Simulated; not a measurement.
## Decaying states in the gap of Hf2AsNCl2

Aim: relax a made-up compound, Hf2AsNCl2, and see how good a tunnel barrier it would be. It is built by putting As for part of the N in the HfNCl structure of space group R-3m, with the volume rescaled by atomic radii. The parent structure comes from the Materials Project.

Main program and level: unnamed code; PBE DFT, plane waves, PAW files, in the first sound run; inputs show where later runs differ.

Report form: the programs' logs are mostly left out.

The structure was built from a prototype and need not be the compound's stable phase.

### Step 1. Starting point

Symmetry: R3m, No. 160, trigonal system. The conventional cell has a = 3.688 Å, b = 3.688 Å, c = 29.558 Å, α = 90.00°, β = 90.00°, γ = 120.00°. Hf has 3 N at 2.18 Å and 1 As at 2.23 Å and 3 Cl at 2.83 Å nearest. Nearest to Hf lie 3 As at 2.18 Å and 1 N at 2.23 Å and 3 Cl at 2.83 Å. Nearest to As lie 4 Hf at 2.18 to 2.23 Å. Nearest to N lie 4 Hf at 2.18 to 2.23 Å. Cl has 3 Hf at 2.83 Å nearest. Nearest to Cl lie 3 Hf at 2.83 Å. It derives from HfNCl. As for part of the N in the HfNCl structure of space group R-3m. Farther neighbours and most contacts between anions are not listed.

### Step 2. Cell and atoms at rest

The substituted atoms don't fit the parent's cell, so cell and atoms relax together. A small smearing keeps the run stable in case the gap closes on the way.

Contents of input.yaml:

```yaml
crystal:
  lattice:
    - [1.8439487857, 1.0646043278, 9.8525948629]
    - [-1.8439487857, 1.0646043278, 9.8525948629]
    - [0.0, -2.1292086556, 9.8525948629]
  atoms:
    - { symbol: Hf, position: [0.87876347, 0.87876347, 0.87876347] }
    - { symbol: Hf, position: [0.12123653, 0.12123653, 0.12123653] }
    - { symbol: As, position: [0.80344154, 0.80344154, 0.80344154] }
    - { symbol: "N", position: [0.19655846, 0.19655846, 0.19655846] }
    - { symbol: Cl, position: [0.60859855, 0.60859855, 0.60859855] }
    - { symbol: Cl, position: [0.39140145, 0.39140145, 0.39140145] }
kpoints:
  mp_grid: { grid: [6, 6, 6] }
scf:
  occupations: { method: gaussian, width: 0.03 }
hamiltonian:
  xc: pbe
output:
  forces: true
  stress: true
relax:
  f_tol: 0.02
  max_steps: 60
  cell: {}
```

Command:

```sh
> dft run input.yaml --threads 2 --pin off --max-ram 4096MiB --backend cpu --events-out ev --progress --plain --runs-dir out
```

The job ended after 3.3 min (2 threads of Arm Neoverse V2, shared host; peak memory 0.5 GiB; 6.6 min of CPU time).

Step by step (22 of 23):

| step | energy less that of the first step (eV) | largest force component (eV/Å) | pressure (GPa) | volume (Å³) |
| --- | --- | --- | --- | --- |
| 1 | 0.0000 | 7.1241 | 30.40 | 116.05 |
| 2 | -2.7757 | 2.1425 | 8.49 | 129.63 |
| 3 | -3.3090 | 1.5853 | 1.14 | 137.80 |
| 4 | -3.9906 | 1.3673 | -1.64 | 139.15 |
| 5 | -4.3944 | 1.6945 | -6.68 | 139.31 |
| 6 | -4.9705 | 2.0870 | -6.12 | 133.09 |
| 7 | -5.3719 | 1.6284 | 1.53 | 119.80 |
| 8 | -5.5200 | 0.8670 | 0.17 | 124.66 |
| 9 | -5.5334 | 0.5484 | 0.27 | 125.97 |
| 10 | -5.5537 | 0.1237 | -0.37 | 125.29 |
| 11 | -5.5556 | 0.1317 | -0.39 | 126.14 |
| 13 | -5.5575 | 0.0027 | 0.00 | 125.91 |
| 14* | -5.6036 | 0.0048 | 0.40 | 125.91 |
| 15 | -5.6118 | 0.2545 | 0.59 | 129.57 |
| 16 | -5.6203 | 0.0703 | 0.26 | 131.12 |
| 17 | -5.6207 | 0.0130 | -0.04 | 132.01 |
| 18 | -5.6205 | 0.0125 | -0.01 | 132.62 |
| 19 | -5.6203 | 0.0066 | -0.01 | 132.92 |
| 20* | -5.6271 | 0.0063 | 0.01 | 132.92 |
| 21 | -5.6268 | 0.0108 | 0.03 | 133.97 |
| 22 | -5.6267 | 0.0052 | -0.01 | 134.32 |
| 23* | -5.6275 | 0.0052 | -0.01 | 134.32 |

Relaxation steps marked * repeat the geometry before them on a plane-wave basis chosen anew for their cell, so energy and pressure can jump there. Other such steps can lie between the rows shown.

The run keeps the 6 symmetry operations that it works with, so distortions that break them were not tested.

| cell as run | before | after | change |
| --- | --- | --- | --- |
| a (Å) | 10.080 | 12.575 | +24.8 % |
| b (Å) | 10.080 | 12.575 | +24.8 % |
| c (Å) | 10.080 | 12.575 | +24.8 % |
| α (°) | 21.08 | 16.16 | -23.3 % |
| β (°) | 21.08 | 16.16 | -23.3 % |
| γ (°) | 21.08 | 16.16 | -23.3 % |
| volume (Å³/atom) | 19.34 | 22.39 | +15.7 % |

The atoms that moved most (Å, as changes of fractional coordinates times the final cell):

| atom | dx | dy | dz | length |
| --- | --- | --- | --- | --- |
| Hf2 | 0.000 | 0.000 | -1.015 | 1.015 |
| N4 | 0.000 | 0.000 | 0.695 | 0.695 |
| Hf1 | 0.000 | 0.000 | 0.634 | 0.634 |
| Cl6 | 0.000 | 0.000 | -0.413 | 0.413 |
| Cl5 | 0.000 | 0.000 | 0.139 | 0.139 |
| As3 | 0.000 | 0.000 | -0.040 | 0.040 |

Final coordinates:

```xyz
6
Lattice="1.7678 1.0206 12.4085 -1.7678 1.0206 12.4085 0.0000 -2.0412 12.4085" Properties=species:S:1:pos:R:3 pbc="T T T"
Hf    0.0000    0.0000   33.3463
Hf    0.0000    0.0000    3.4978
As    0.0000    0.0000   29.8688
N     0.0000    0.0000    8.0117
Cl    0.0000    0.0000   22.7945
Cl    0.0000    0.0000   14.1571
```

Numbers from this step:

```
free energy  : -38849.3196 eV
Fermi energy : 9.599 eV
pressure     : -0.009139 GPa
```

The largest force component on a free atom ends at 0.0052 eV/Å.

### Step 3. The bulk crystal and its band edges

The energy window and the wavevectors of the next steps follow from the band edges, so these are searched first, off the mesh as well.

Contents of input.yaml:

```yaml
crystal:
  lattice:
    - [1.7677622496, 1.0206180107, 12.4084729865]
    - [-1.7677622496, 1.0206180107, 12.4084729865]
    - [0.0, -2.0412360213, 12.4084729865]
  atoms:
    - { symbol: Hf, position: [0.8957945877, 0.8957945877, 0.8957945877] }
    - { symbol: Hf, position: [0.0939632223, 0.0939632223, 0.0939632223] }
    - { symbol: As, position: [0.8023760846, 0.8023760846, 0.8023760846] }
    - { symbol: "N", position: [0.2152213816, 0.2152213816, 0.2152213816] }
    - { symbol: Cl, position: [0.6123362422, 0.6123362422, 0.6123362422] }
    - { symbol: Cl, position: [0.3803084816, 0.3803084816, 0.3803084816] }
kpoints:
  mp_grid: { grid: [8, 8, 8] }
  band_path: { path: [VBM, CBM], npoints: 30 }
scf:
  occupations: { method: fixed }
hamiltonian:
  xc: pbe
output:
  eigenvalues: true
  write_potential: true
  write_density: true
  volumetric_format: npy
```

Wall time 62 s (2 threads); peak memory 0.58 GiB.

Numbers from this step:

```
free energy         : -38849.3292 eV
Fermi energy        : 9.334 eV
gap on the k-mesh   : 0.5160 eV
gap on path         : 0.5160 eV, by band count; negative where bands overlap
direct gap on path  : 0.7460 eV
edge places on path : 0, 1.037 1/A along the path
```

The electronic bands at the labelled points (eV, zero at the Fermi level (highest filled level under fixed occupations); v1 is the highest filled band, c1 the lowest empty one):

| point | v4 | v3 | v2 | v1 | c1 | c2 | c3 | c4 |
| --- | --- | --- | --- | --- | --- | --- | --- | --- |
| VBM | -1.97 | -1.23 | 0.00 | 0.00 | 1.82 | 1.93 | 1.93 | 3.13 |
| halfway | -2.17 | -1.55 | -1.01 | -0.13 | 1.05 | 2.17 | 2.70 | 3.11 |
| CBM | -1.98 | -1.77 | -0.88 | -0.23 | 0.52 | 3.33 | 3.76 | 4.00 |

The searched edges give 0.516 eV, as on the mesh.

### Step 4. Decaying states in the gap

This step: PBE DFT, plane waves, PAW files; complex bands by layer matching along the plane's normal.

The same crystal is laid in a cell whose first two vectors span the (001) plane (indices of the standard conventional cell, whose axes can be ordered otherwise than in the bulk input). At fixed energy and wavevector in the plane the solver finds all kz, real and complex. A few wavevectors are listed, (0, 0), (-0.5, -0.5) and (0.5, 0) in units of the plane's reciprocal vectors; the slowest state needn't be among them.

Contents of input.yaml:

```yaml
crystal:
  lattice:
    - [3.535524499, 0.0, 0.0]
    - [1.76776225, 3.061854032, 0.0]
    - [1.76776225, -1.020618011, 12.408472986]
  atoms:
    - { symbol: Hf, position: [0.7915891754, 0.1042054123, 0.3126162369] }
    - { symbol: Hf, position: [0.1879264446, 0.9060367777, 0.7181103331] }
    - { symbol: As, position: [0.6047521692, 0.1976239154, 0.5928717462] }
    - { symbol: "N", position: [0.4304427632, 0.7847786184, 0.3543358552] }
    - { symbol: Cl, position: [0.2246724844, 0.3876637578, 0.1629912734] }
    - { symbol: Cl, position: [0.7606169632, 0.6196915184, 0.8590745552] }
kpoints:
  mp_grid: { grid: [8, 8, 8] }
scf:
  occupations: { method: fixed }
hamiltonian:
  xc: pbe
output:
  eigenvalues: true
  transmission:
    leads: [[0, 0]]
    kpoints: [[0.0, 0.0], [-0.5, -0.5], [0.5, 0.0]]
    e_range: [-1.0, 1.52]
    de: 0.05
```

The job ended after 33 s (2 threads; peak memory 0.58 GiB).

Numbers from this step:

| Quantity | Value |
| --- | --- |
| level to which the leads are filled | 0.2580 eV from the Fermi level |
| decay constant at the filling level, zone centre | 0.3115 Å⁻¹ |
| decay constant at the filling level, slowest listed point | 0.3115 Å⁻¹ |

K parallel (0, 0); values up to 1.452 1/Å, a degenerate pair printed once or twice; energies at which all values exceed this have no row. The Im kz of the slowest decaying states by energy, zero at the highest filled level on the SCF mesh:

| energy (eV) | decay 1 (Å⁻¹) | decay 2 (Å⁻¹) | decay 3 (Å⁻¹) | decay 4 (Å⁻¹) |
| --- | --- | --- | --- | --- |
| -1.00 | 0.133 | 0.869 | 1.11 | 1.24 |
| -0.90 | 0.176 | 0.879 | 1.08 | 1.21 |
| -0.80 | 0.205 | 0.890 | 1.06 | 1.20 |
| -0.70 | 0.226 | 0.902 | 1.03 | 1.18 |
| -0.60 | 0.243 | 0.915 | 0.998 | 1.16 |
| -0.50 | 0.257 | 0.931 | 0.960 | 1.14 |
| -0.40 | 0.269 | 0.916 | 0.949 | 1.13 |
| -0.30 | 0.279 | 0.867 | 0.965 | 1.11 |
| -0.20 | 0.287 | 0.811 | 0.979 | 1.10 |
| -0.10 | 0.294 | 0.735 | 0.988 | 1.08 |
| 0.00 | 0.188 | 0.300 | 0.995 | 1.06 |
| 0.10 | 0.305 | 0.702 | 0.999 | 1.05 |
| 0.20 | 0.310 | 0.743 | 1.00 | 1.03 |
| 0.30 | 0.313 | 0.763 | 1.000 | 1.01 |
| 0.40 | 0.316 | 0.774 | 0.997 | 0.998 |
| 0.50 | 0.318 | 0.780 | 0.980 | 0.994 |
| 0.60 | 0.319 | 0.784 | 0.962 | 0.989 |
| 0.70 | 0.320 | 0.786 | 0.944 | 0.983 |
| 0.80 | 0.320 | 0.786 | 0.925 | 0.976 |
| 0.90 | 0.320 | 0.786 | 0.906 | 0.968 |
| 1.00 | 0.319 | 0.785 | 0.885 | 0.957 |
| 1.10 | 0.317 | 0.783 | 0.863 | 0.946 |
| 1.20 | 0.314 | 0.781 | 0.840 | 0.932 |
| 1.30 | 0.310 | 0.779 | 0.815 | 0.916 |
| 1.40 | 0.306 | 0.777 | 0.787 | 0.896 |
| 1.50 | 0.299 | 0.756 | 0.778 | 0.869 |

K parallel (-0.5, -0.5); values up to 1.452 1/Å, a degenerate pair printed once or twice; energies at which all values exceed this have no row. Im kz of the slowest decaying states against energy, zero at the highest filled level on the SCF mesh:

| energy (eV) | decay 1 (Å⁻¹) | decay 2 (Å⁻¹) | decay 3 (Å⁻¹) | decay 4 (Å⁻¹) |
| --- | --- | --- | --- | --- |
| -1.00 | 0.281 | 0.691 | 0.717 | 0.796 |
| -0.90 | 0.102 | 0.683 | 0.723 | 0.795 |
| -0.75 | 0.306 | 0.673 | 0.728 | 0.790 |
| -0.60 | 0.367 | 0.665 | 0.727 | 0.782 |
| -0.50 | 0.392 | 0.660 | 0.721 | 0.775 |
| -0.40 | 0.410 | 0.655 | 0.707 | 0.767 |
| -0.25 | 0.429 | 0.581 | 0.648 | 0.754 |
| -0.10 | 0.441 | 0.640 | 0.738 | 0.838 |
| 0.00 | 0.445 | 0.635 | 0.727 | 0.909 |
| 0.10 | 0.446 | 0.629 | 0.714 | 0.841 |
| 0.25 | 0.438 | 0.619 | 0.693 | 0.813 |
| 0.40 | 0.403 | 0.609 | 0.666 | 0.800 |
| 0.50 | 0.273 | 0.602 | 0.643 | 0.794 |
| 0.60 | 0.437 | 0.594 | 0.610 | 0.789 |
| 0.75 | 0.565 | 0.582 | 0.782 | - |
| 0.90 | 0.571 | 0.585 | 0.775 | - |
| 1.00 | 0.564 | 0.592 | 0.771 | - |
| 1.10 | 0.559 | 0.598 | 0.766 | - |
| 1.25 | 0.551 | 0.602 | 0.759 | - |
| 1.40 | 0.544 | 0.604 | 0.751 | - |
| 1.50 | 0.539 | 0.604 | 0.746 | - |

K parallel (0.5, 0); values up to 1.452 1/Å, a degenerate pair printed once or twice; energies at which all values exceed this have no row. Table of Im kz of the slowest decaying states by energy, zero at the highest filled level on the SCF mesh:

| energy (eV) | decay 1 (Å⁻¹) | decay 2 (Å⁻¹) | decay 3 (Å⁻¹) | decay 4 (Å⁻¹) |
| --- | --- | --- | --- | --- |
| -1.00 | 0.281 | 0.691 | 0.717 | 0.796 |
| -0.90 | 0.102 | 0.683 | 0.723 | 0.795 |
| -0.75 | 0.306 | 0.673 | 0.728 | 0.790 |
| -0.60 | 0.367 | 0.665 | 0.727 | 0.782 |
| -0.50 | 0.392 | 0.660 | 0.721 | 0.775 |
| -0.40 | 0.410 | 0.655 | 0.707 | 0.767 |
| -0.25 | 0.429 | 0.581 | 0.648 | 0.754 |
| -0.10 | 0.441 | 0.640 | 0.738 | 0.838 |
| 0.00 | 0.445 | 0.635 | 0.727 | 0.909 |
| 0.10 | 0.446 | 0.629 | 0.714 | 0.841 |
| 0.25 | 0.438 | 0.619 | 0.693 | 0.813 |
| 0.40 | 0.403 | 0.609 | 0.666 | 0.800 |
| 0.50 | 0.273 | 0.602 | 0.643 | 0.794 |
| 0.60 | 0.437 | 0.594 | 0.610 | 0.789 |
| 0.75 | 0.565 | 0.582 | 0.782 | - |
| 0.90 | 0.571 | 0.585 | 0.775 | - |
| 1.00 | 0.564 | 0.592 | 0.771 | - |
| 1.10 | 0.559 | 0.598 | 0.766 | - |
| 1.25 | 0.551 | 0.602 | 0.759 | - |
| 1.40 | 0.544 | 0.604 | 0.751 | - |
| 1.50 | 0.539 | 0.604 | 0.746 | - |

At +0.25 eV, the grid energy nearest the filling level (the middle of the gap on the SCF mesh), the slowest state at the listed wavevectors decays with κ = 0.311 Å⁻¹, its amplitude falling by e over 3.2 Å. Through 1 nm of this crystal that state's transmission falls by exp(−2 × 0.311 Å⁻¹ × 10 Å) = 0.0020.

### Step 5. Outcome

```json
{
  "band gap": "0.516 eV",
  "least decay constant at mid-gap, normal to (001)": "0.311 Å⁻¹"
}
```

What this shows: With PBE, the slowest decay at the wavevectors tried is κ = 0.311 Å⁻¹, normal to (001). Through such a film the transmission near mid-gap falls as exp(−2κd), a factor of ten every 3.7 Å. A free electron under a barrier of half the gap would need a mass of 1.4 mₑ to decay at this rate. The compound is made up by substitution; its stability against other phases and against distortions of the cell's symmetry was not tested. A semilocal functional narrows gaps, so real decay constants are likely larger.

[Logs are printed without paths, hosts, clocks, repeated set-up lines and the standing remarks that a program may print on its own settings, such as how far it seeks lower states.]

[Hosts, paths, dates, database ids (printed as entryN), source tags and the programs' standing remarks are cut or masked in the printed files.]

[New means built here by substitution; the compound itself may be known and measured.]
